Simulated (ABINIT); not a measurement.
Some values are withheld and marked by numbers in brackets.

```cif
data_snpbse3
_symmetry_space_group_name_H-M 'Pm-3m'
_symmetry_Int_Tables_number 221
_cell_length_a 5.2473
_cell_length_b 5.2473
_cell_length_c 5.2473
_cell_angle_alpha 90.000
_cell_angle_beta 90.000
_cell_angle_gamma 90.000
_cell_volume 144.48
loop_
_atom_site_label
_atom_site_type_symbol
_atom_site_symmetry_multiplicity
_atom_site_Wyckoff_symbol
_atom_site_fract_x
_atom_site_fract_y
_atom_site_fract_z
_atom_site_occupancy
Sn1 Sn 1 a 0.00000 0.00000 0.00000 1
Pb1 Pb 1 b 0.50000 0.50000 0.50000 1
Se1 Se 3 c 0.50000 0.50000 0.00000 1
_calc_subject 'SnPbSe3 (Pm-3m): zone-centre phonons'
_calc_method 'DFT LDA, scalar-relativistic, plane waves, HGH norm-conserving pseudopotentials'
_calc_program 'ABINIT 10.8.3'
_calc_settings_of_one_run 'cutoff 20 Ha, 4×4×4 k-mesh, nonlocal form Legendre, methfessel-paxton occupations, smearing width 0.01 Ha, q point (0, 0, 0), tolvrs 1.00e-10'
_calc_notes 'The structure was built from a prototype and need not be the compound’s stable phase. The program’s warnings: Pseudopotential file pspxc: 1, not equal TO input ixc: 7 
. These are harmonic frequencies at zero temperature: anharmonic shifts and linewidths and thermal expansion are left out. Spin-orbit coupling is left out, which can matter for the heavy elements here. The HGH files keep few electrons and have no core correction, which is cheap but rough for Pb and Sn. In a metal the frequencies hang on the k mesh and the smearing, most of all near Kohn anomalies.'
_calc_space_group_after_relaxation 'Pm-3m'
_calc_volume_per_atom '28.9 Å³'
_calc_highest_optical_zone_centre_mode_no_lo_to_term '[1]'
_calc_lowest_optical_zone_centre_mode '-120.1 cm⁻¹'
_calc_imaginary_optical_modes_at_the_zone_centre_no_q_mesh_in_this_session 'yes'
```

**Question.** What are the withheld values?

[1] highest optical zone-centre mode (no LO-TO term) (SnPbSe3): 222.2 cm⁻¹. At the LDA level the optical modes of SnPbSe3 (Pm-3m) at the zone centre run from 120i to 222 cm⁻¹, so the structure is a saddle point, with 9 modes beyond 10i cm⁻¹ there.

Wall times in the study that this comes from, which may hold more runs than are used here (ABINIT, LDA, SnPbSe3, 5 atoms, k-mesh 4×4×4), on shared hosts:

| run | cutoff | hardware | runs | wall time |
| --- | --- | --- | --- | --- |
| single point | 20 Ha | 4 MPI ranks of Arm Neoverse N1 | 2 | 17 s each |
| relax cell and atoms | 21 Ha | 4 MPI ranks of Arm Neoverse N1 | 1 | 91 s |
| relax cell and atoms | 26 Ha | 4 MPI ranks of Arm Neoverse N1 | 1 | 76 s |
| zone-centre linear response | 20 Ha | 4 MPI ranks of Arm Neoverse N1 | 1 | 1.9 min |
| zone-centre analysis | 20 Ha | 1 thread of Arm Neoverse N1 | 2 | 0.53 s each |

Each time is that of one step. Some steps read the files of earlier runs, which need not all be listed here.

[Host names and launcher messages were left out of these logs when they were recorded.]

[Logs are printed without paths, hosts, clocks, repeated set-up lines and the standing remarks that a program may print on its own settings, such as how far it seeks lower states.]

[Hosts, paths, dates, database ids (printed as entryN), source tags and the programs' standing remarks are cut or masked in the printed files.]
